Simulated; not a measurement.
# Calculated records

**TiO2(101) slab with HCOO (88 atoms): repeated cells from small to large**

The cell holds 88 atoms: 24 Ti, 56 O, 4 C and 4 H. Its edges and angles: a = 11.355 Å, b = 10.239 Å, c = 23.509 Å, α = 90.0°, β = 90.0°, γ = 90.0°. It derives from TiO2 (anatase). anatase TiO2 (cell 3.785, 3.785, 9.514, 90, 90, 90), (101) slab of 2 repeat layers, 3 x 1 surface cells, 14 A of vacuum; atoms within 2.11 A of the bottom held; 4 HCOO on bridge sites; displaced by a Gaussian of 0.03 A. Regions: slab, 72 atoms (24 Ti and 48 O); HCOO adsorbates, 16 atoms (4 C, 8 O and 4 H). Vacuum lies along c.

```yaml
method: Kohn-Sham DFT, PBE+D4, PAW (set soft_2), plane waves (and 1 further level or step)
program: unnamed code
settings_of_one_run: cutoff 420 eV, 3×4×1 k-mesh, Gaussian occupations, smearing width 0.05 eV, threads 5, outputs asked (dos, eigenvalues, forces, populations), repeats 1×1×1, PAW set soft 2
cost: 9 runs, 5 min in all on 1 × NVIDIA H100 80GB HBM3 with 5 threads of AMD EPYC 7R13 (Zen 3), shared host (the runs of this entry)
notes: This run has no spin polarisation, although Ti can carry a moment. Each time is a single run, so ratios and crossover are rough. The bases also began from different starting densities. 26 levels are partly filled, by over 2 % (on the run’s k-points): no clear gap opens at this level. Levels of broken or missing bonds inside a gap of the host would look the same. The geometry was built by rule, was displaced at random and isn’t relaxed at this level: its force components are 1.5 eV/Å r.m.s. Beside vacuum, support functions can miss their usual error bounds without a warning. The main run has no spin polarisation, so moments on Ti can’t form in it, and no Hubbard term.
free_energy_per_atom: -1055.8443 eV/atom
r_m_s_force_component: 1.544 eV/Å
wall_time_of_the_9_dft_runs: 5 min
```

Repeating the cell at Γ samples more k-points: in plane waves the energy difference from the dense mesh goes from -1.96 meV/atom at 88 atoms to -0.0352 at 352, and the force difference from 24 to 0.28 meV/Å. With plane waves, the time grows as the 1.6 power of the atom count between the two largest sizes, 176 and 352 atoms. The smaller run is short enough for fixed overheads to flatten this slope.

[Logs are printed without paths, hosts, clocks, repeated set-up lines and the standing remarks that a program may print on its own settings, such as how far it seeks lower states.]

[Hosts, paths, dates, database ids (printed as entryN), source tags and the programs' standing remarks are cut or masked in the printed files.]
